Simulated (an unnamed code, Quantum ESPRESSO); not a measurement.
# STM maps of Al(100), 3 layers, 2×2 cell, Cu on a top site, part 2 of 2

Aim: filled- and empty-state images of Al(100), 3 layers, 2×2 cell, Cu on a top site in the Tersoff-Hamann picture.

Quantum ESPRESSO 7.5; plane-wave DFT, LDA, GBRV ultrasoft pseudopotentials; geometry and cross-check by the unnamed code with PAW datasets.

So far. Step 2 (Geometry from the unnamed code): The relaxation lowers the energy by 38 meV an atom. Held were the atoms numbered 1, 2, 3 and 4; the forces quoted are those on the free ones. Step 4 (Potential by pp.x): The vacuum slopes by 48 meV/Å, alike on both sides: the field of the images of an uncorrected polar slab, so these levels are no clean work functions.

**8. Image for the window -1.5 to 0 eV**

File ildos2.in:

```
&inputpp
  prefix = 'nscf'
  outdir = './out'
  filplot = 'ildos2.dat'
  plot_num = 10
  emin = -1.8326
  emax = -0.3326
/
```

On the command line:

```bash
$ OMP_NUM_THREADS=1 mpirun -n 4 pp.x -in ildos2.in > ildos2.out
```

Numbers from this step:

| Property | Result |
| --- | --- |
| corrugation, -1.5 to 0 eV, current set at 2.5 Å | 1.188 Å |
| decay constant κ of the states from -1.5 to 0 eV (the density falls as exp(−2κz)) | 1.217 Å⁻¹ |

Window -1.5 to 0 eV. Table of planar mean of the window's density by height over the top atom:

```csv
height over the top atom (Å),planar mean of the window's density (e/Å³)
1.50,0.00157
1.70,0.00103
1.90,6.7e-4
2.10,4.3e-4
2.30,2.7e-4
2.50,1.7e-4
2.70,1.1e-4
2.90,6.6e-5
3.10,4.1e-5
3.30,2.5e-5
3.50,1.5e-5
3.70,9.2e-6
3.90,5.7e-6
4.10,3.7e-6
4.30,2.4e-6
4.50,1.4e-6
4.70,6.8e-7
4.90,2.4e-7
```

Tip height over the top atom over a1 and a2. Window -1.5 to 0 eV about the Fermi level; constant current, set by the mean density at 2.5 Å.

Values in Å, 12 rows by 16 columns, each cell a mean:
```
3.00 2.98 2.91 2.81 2.66 2.48 2.28 2.12 2.09 2.17 2.35 2.55 2.72 2.85 2.94 3.00
2.92 2.89 2.82 2.72 2.57 2.38 2.21 2.06 2.02 2.11 2.26 2.45 2.63 2.76 2.85 2.91
2.76 2.73 2.66 2.55 2.40 2.22 2.08 1.98 1.95 2.01 2.13 2.29 2.46 2.60 2.69 2.74
2.54 2.50 2.43 2.33 2.19 2.06 1.97 1.90 1.89 1.92 1.99 2.11 2.24 2.37 2.46 2.52
2.28 2.25 2.19 2.11 2.02 1.94 1.90 1.87 1.87 1.88 1.91 1.97 2.05 2.14 2.21 2.26
2.11 2.09 2.04 1.99 1.93 1.89 1.87 1.87 1.86 1.87 1.88 1.90 1.95 2.01 2.06 2.10
2.17 2.14 2.09 2.03 1.96 1.91 1.88 1.86 1.87 1.86 1.89 1.92 1.98 2.05 2.11 2.16
2.40 2.37 2.30 2.21 2.09 1.98 1.93 1.89 1.88 1.90 1.94 2.02 2.13 2.25 2.33 2.39
2.65 2.62 2.55 2.44 2.30 2.13 2.02 1.93 1.92 1.96 2.06 2.20 2.35 2.48 2.58 2.63
2.85 2.82 2.75 2.64 2.49 2.31 2.14 2.02 1.99 2.06 2.20 2.38 2.55 2.68 2.78 2.83
2.97 2.94 2.87 2.77 2.62 2.43 2.25 2.09 2.05 2.14 2.31 2.50 2.68 2.81 2.90 2.96
3.01 3.00 2.93 2.83 2.68 2.50 2.31 2.14 2.09 2.20 2.37 2.57 2.73 2.87 2.96 3.01
```
Columns: a1 from 0 to 0.96; rows upwards: a2 from 0 to 0.96.

**9. The same in the unnamed code**

A second code with its own PAW datasets, on the same atoms.

Level of this step: plane-wave DFT, PBE, unnamed-code PAW (unnamed code).

File input.yaml:

```yaml
crystal:
  lattice:
    - [5.7275649276, 0.0, 0.0]
    - [0.0, 5.7275649276, 0.0]
    - [0.0, 0.0, 21.05]
  atoms:
    - { symbol: Al, position: [0.0, 0.0, 0.3562945368] }
    - { symbol: Al, position: [0.0, 0.5, 0.3562945368] }
    - { symbol: Al, position: [0.5, 0.0, 0.3562945368] }
    - { symbol: Al, position: [0.5, 0.5, 0.3562945368] }
    - { symbol: Al, position: [0.2544060815, 0.2544060815, 0.4476775165] }
    - { symbol: Al, position: [0.2544060815, 0.7455939185, 0.4476775165] }
    - { symbol: Al, position: [0.7455939185, 0.2544060815, 0.4476775165] }
    - { symbol: Al, position: [0.7455939185, 0.7455939185, 0.4476775165] }
    - { symbol: Al, position: [0.0, 0.0, 0.5268019882] }
    - { symbol: Al, position: [0.0, 0.5, 0.5424479498] }
    - { symbol: Al, position: [0.5, 0.0, 0.5424479498] }
    - { symbol: Al, position: [0.5, 0.5, 0.5436604645] }
    - { symbol: Cu, position: [0.0, 0.0, 0.6340849868] }
kpoints:
  mp_grid: { grid: [8, 8, 1] }
hamiltonian:
  xc: pbe
scf:
  occupations: { method: fermi_dirac, width: 0.05 }
  convergence: { dr2_threshold: 1.0e-08 }
output:
  band_densities:
    - { e_range: [-0.5, 0.0] }
    - { e_range: [0.0, 0.5] }
    - { e_range: [-1.5, 0.0] }
  write_potential: true
  write_density: true
  volumetric_format: npy
```

On the command line:

```bash
$ dft run input.yaml --threads 4 --pin off --max-ram 8192MiB --backend cpu --events-out ev --progress --plain --runs-dir out
```

Run time: 12 s. Hardware: 4 threads; peak memory 1.2 GiB.

Numbers from this step:

| Quantity | Value |
| --- | --- |
| free energy | -13069.6799 eV |
| energy at zero smearing | -13069.6664 eV |
| smearing term TS | 0.02701 eV |
| Fermi energy | -0.1778 eV |
| corrugation, -0.5 to 0 eV, current set at 2.5 Å | 1.014 Å |
| corrugation, -0.5 to 0 eV, current set at 3.5 Å | 0.9432 Å |
| decay constant κ of the states from -0.5 to 0 eV (the density falls as exp(−2κz)) | 1.195 Å⁻¹ |
| apparent barrier height (κ/0.512)², -0.5 to 0 eV | 5.445 eV |
| corrugation, 0 to 0.5 eV, current set at 3.5 Å | 2.212 Å |
| decay constant κ of the states from 0 to 0.5 eV (the density falls as exp(−2κz)) | 0.9997 Å⁻¹ |
| apparent barrier height (κ/0.512)², 0 to 0.5 eV | 3.808 eV |
| corrugation, -1.5 to 0 eV, current set at 2.5 Å | 1.176 Å |
| corrugation, -1.5 to 0 eV, current set at 3.5 Å | 1.058 Å |
| decay constant κ of the states from -1.5 to 0 eV (the density falls as exp(−2κz)) | 1.224 Å⁻¹ |

Tip height over the top atom over a1 and a2. Window -0.5 to 0 eV about the Fermi level; constant current, set by the mean density at 2.5 Å.

Values in Å, 12 rows by 16 columns, each cell a mean:
```
2.99 2.96 2.89 2.79 2.64 2.48 2.31 2.20 2.18 2.25 2.41 2.57 2.74 2.85 2.94 2.98
2.91 2.89 2.81 2.71 2.56 2.40 2.24 2.15 2.13 2.19 2.33 2.49 2.65 2.77 2.86 2.91
2.77 2.74 2.67 2.56 2.41 2.27 2.14 2.07 2.06 2.10 2.21 2.35 2.51 2.63 2.72 2.76
2.56 2.53 2.46 2.36 2.23 2.12 2.05 2.01 2.01 2.03 2.09 2.18 2.31 2.42 2.51 2.55
2.34 2.31 2.25 2.17 2.09 2.04 2.01 2.00 2.00 2.00 2.02 2.06 2.14 2.22 2.29 2.33
2.20 2.18 2.13 2.08 2.03 2.00 2.00 2.00 2.00 2.00 2.00 2.01 2.05 2.11 2.16 2.19
2.23 2.20 2.15 2.09 2.04 2.01 2.00 2.00 2.00 2.00 2.00 2.02 2.07 2.13 2.19 2.22
2.40 2.37 2.31 2.22 2.12 2.06 2.02 2.00 2.00 2.01 2.04 2.09 2.18 2.27 2.35 2.40
2.63 2.60 2.52 2.42 2.28 2.16 2.07 2.03 2.02 2.05 2.12 2.23 2.37 2.48 2.57 2.62
2.82 2.79 2.72 2.61 2.46 2.31 2.17 2.09 2.08 2.13 2.25 2.40 2.56 2.68 2.77 2.81
2.95 2.92 2.84 2.74 2.59 2.43 2.26 2.17 2.15 2.22 2.36 2.52 2.69 2.80 2.89 2.94
3.00 2.97 2.90 2.80 2.65 2.49 2.32 2.21 2.19 2.26 2.42 2.59 2.75 2.86 2.95 2.99
```
Columns: a1 from 0 to 0.975; rows upwards: a2 from 0 to 0.975.

Tip height over the top atom over a1 and a2. Window -0.5 to 0 eV about the Fermi level; constant current, set by the mean density at 3.5 Å.

Values in Å, 12 rows by 16 columns, each cell a mean:
```
3.92 3.89 3.84 3.75 3.64 3.51 3.37 3.28 3.26 3.33 3.45 3.59 3.71 3.80 3.87 3.91
3.85 3.83 3.77 3.69 3.57 3.45 3.32 3.23 3.21 3.27 3.40 3.52 3.65 3.74 3.81 3.85
3.74 3.72 3.66 3.58 3.46 3.35 3.23 3.15 3.14 3.19 3.30 3.42 3.54 3.63 3.70 3.73
3.57 3.55 3.50 3.42 3.32 3.22 3.12 3.07 3.06 3.10 3.18 3.27 3.38 3.47 3.53 3.57
3.40 3.38 3.33 3.26 3.18 3.11 3.05 3.02 3.01 3.03 3.08 3.15 3.23 3.30 3.36 3.39
3.28 3.26 3.21 3.16 3.10 3.05 3.01 3.00 2.99 3.00 3.03 3.07 3.13 3.19 3.24 3.27
3.30 3.28 3.24 3.18 3.11 3.06 3.02 3.00 3.00 3.01 3.04 3.09 3.15 3.21 3.27 3.30
3.45 3.43 3.37 3.30 3.22 3.13 3.07 3.03 3.02 3.05 3.11 3.18 3.27 3.35 3.41 3.44
3.63 3.60 3.55 3.47 3.36 3.25 3.15 3.09 3.08 3.12 3.21 3.32 3.43 3.52 3.59 3.62
3.78 3.76 3.70 3.62 3.50 3.38 3.26 3.18 3.16 3.22 3.33 3.45 3.58 3.67 3.74 3.77
3.88 3.85 3.80 3.72 3.60 3.47 3.34 3.25 3.23 3.29 3.42 3.55 3.67 3.77 3.84 3.87
3.92 3.90 3.84 3.76 3.65 3.52 3.38 3.28 3.26 3.33 3.46 3.59 3.72 3.81 3.88 3.92
```
Columns: a1 from 0 to 0.975; rows upwards: a2 from 0 to 0.975.

**10. Ground state, with nosym = True, mixing_beta = 0.7 and electron_maxstep = 60**

How much does a setting matter? One run is repeated with a change.

Level of this step: plane-wave DFT, LDA, GBRV ultrasoft pseudopotentials (Quantum ESPRESSO 7.5).

File scf.w0.in:

```
&control
  prefix = 'scf.w0'
  outdir = './out'
  pseudo_dir = './pseudo'
  calculation = 'scf'
  tprnfor = .true.
/
&system
  ibrav = 0
  nat = 13
  ntyp = 2
  ecutwfc = 40
  ecutrho = 200
  occupations = 'smearing'
  smearing = 'gaussian'
  degauss = 0.01
  nosym = .true.
/
&electrons
  conv_thr = 1e-07
  mixing_beta = 0.7
  electron_maxstep = 60
  mixing_mode = 'local-TF'
/
ATOMIC_SPECIES
  Al  26.9815  al_lda_v1.uspp.F.UPF
  Cu  63.5460  cu_lda_v1.2.uspp.F.UPF
CELL_PARAMETERS angstrom
  5.72756492760000 0.00000000000000 0.00000000000000
  0.00000000000000 5.72756492760000 0.00000000000000
  0.00000000000000 0.00000000000000 21.05000000000000
ATOMIC_POSITIONS crystal
  Al  0.000000000000 0.000000000000 0.356294536800
  Al  0.000000000000 0.500000000000 0.356294536800
  Al  0.500000000000 0.000000000000 0.356294536800
  Al  0.500000000000 0.500000000000 0.356294536800
  Al  0.254406081544 0.254406081544 0.447677516497
  Al  0.254406081544 0.745593918456 0.447677516497
  Al  0.745593918456 0.254406081544 0.447677516497
  Al  0.745593918456 0.745593918456 0.447677516497
  Al  0.000000000000 0.000000000000 0.526801988216
  Al  -0.000000000000 0.500000000000 0.542447949782
  Al  0.500000000000 0.000000000000 0.542447949782
  Al  0.500000000000 0.500000000000 0.543660464530
  Cu  0.000000000000 0.000000000000 0.634084986842
K_POINTS automatic
  4 4 1 0 0 0
```

On the command line:

```bash
$ OMP_NUM_THREADS=1 mpirun -n 4 pw.x -nk 1 -in scf.w0.in > scf.w0.out
```

Beside the run it was changed from:

```csv
quantity,this run,unchanged run,difference
free energy (eV),-6568.726,-6568.726,-5.4e-7
SCF iterations,21,21,
```

The free energy moves by -4.2e-05 meV an atom.

**11. Ground state, with input_dft = vdw-df4**

One more run, with a changed input.

File scf.bad.in:

```
&control
  prefix = 'scf.bad'
  outdir = './out'
  pseudo_dir = './pseudo'
  calculation = 'scf'
  tprnfor = .true.
/
&system
  ibrav = 0
  nat = 13
  ntyp = 2
  ecutwfc = 40
  ecutrho = 200
  occupations = 'smearing'
  smearing = 'gaussian'
  degauss = 0.01
  input_dft = 'vdw-df4'
/
&electrons
  conv_thr = 1e-07
  mixing_beta = 0.4
  electron_maxstep = 60
  mixing_mode = 'local-TF'
/
ATOMIC_SPECIES
  Al  26.9815  al_lda_v1.uspp.F.UPF
  Cu  63.5460  cu_lda_v1.2.uspp.F.UPF
CELL_PARAMETERS angstrom
  5.72756492760000 0.00000000000000 0.00000000000000
  0.00000000000000 5.72756492760000 0.00000000000000
  0.00000000000000 0.00000000000000 21.05000000000000
ATOMIC_POSITIONS crystal
  Al  0.000000000000 0.000000000000 0.356294536800
  Al  0.000000000000 0.500000000000 0.356294536800
  Al  0.500000000000 0.000000000000 0.356294536800
  Al  0.500000000000 0.500000000000 0.356294536800
  Al  0.254406081544 0.254406081544 0.447677516497
  Al  0.254406081544 0.745593918456 0.447677516497
  Al  0.745593918456 0.254406081544 0.447677516497
  Al  0.745593918456 0.745593918456 0.447677516497
  Al  0.000000000000 0.000000000000 0.526801988216
  Al  -0.000000000000 0.500000000000 0.542447949782
  Al  0.500000000000 0.000000000000 0.542447949782
  Al  0.500000000000 0.500000000000 0.543660464530
  Cu  0.000000000000 0.000000000000 0.634084986842
K_POINTS automatic
  4 4 1 0 0 0
```

On the command line:

```bash
$ OMP_NUM_THREADS=1 mpirun -n 4 pw.x -nk 1 -in scf.bad.in > scf.bad.out
```

The program refused the input before any cycle.

The program's message: “Error in routine set_dft_from_name (1): obsolete XC label, use VDW-DF-OB86”

The change that led to it: system.input_dft = "vdw-df4".

The message: “set_dft_from_name (1): obsolete XC label, use VDW-DF-OB86”. input_dft takes only names from the program's list.

**12. Results**

```yaml
corrugation_minus_0p5_to_0_ev_current_set_at_2p5_a: 1.14 Å
corrugation_0_to_0p5_ev_current_set_at_3p5_a: 1.91 Å
corrugation_minus_1p5_to_0_ev_current_set_at_2p5_a: 1.19 Å
```

What this shows: The largest range of heights, 1.91 Å, belongs to the window 0 to 0.5 eV. For filled states (-0.5 to 0 eV) the brightest point lies 0.0 Å, in the plane, from a top Cu atom, and the map's contrast (largest over least) is 16. For empty states (0 to 0.5 eV) the brightest point lies 0.0 Å, in the plane, from a top Cu atom, and the map's contrast (largest over least) is 42. Corrugations from the two codes differ by at most 0.31 Å; the cause was not traced. The unnamed code ran under PBE. The images are Tersoff-Hamann maps for an s-wave tip at heights below those of a real microscope, with no tip-induced band bending.

[Logs are printed without paths, hosts, clocks, repeated set-up lines and the standing remarks that a program may print on its own settings, such as how far it seeks lower states.]

[Hosts, paths, dates, database ids (printed as entryN), source tags and the programs' standing remarks are cut or masked in the printed files.]

[Maps of the electrostatic potential energy from the unnamed code leave out the sawtooth potential of an applied field or a dipole correction, so their vacuum need not be flat; planar profiles and work functions include it.]
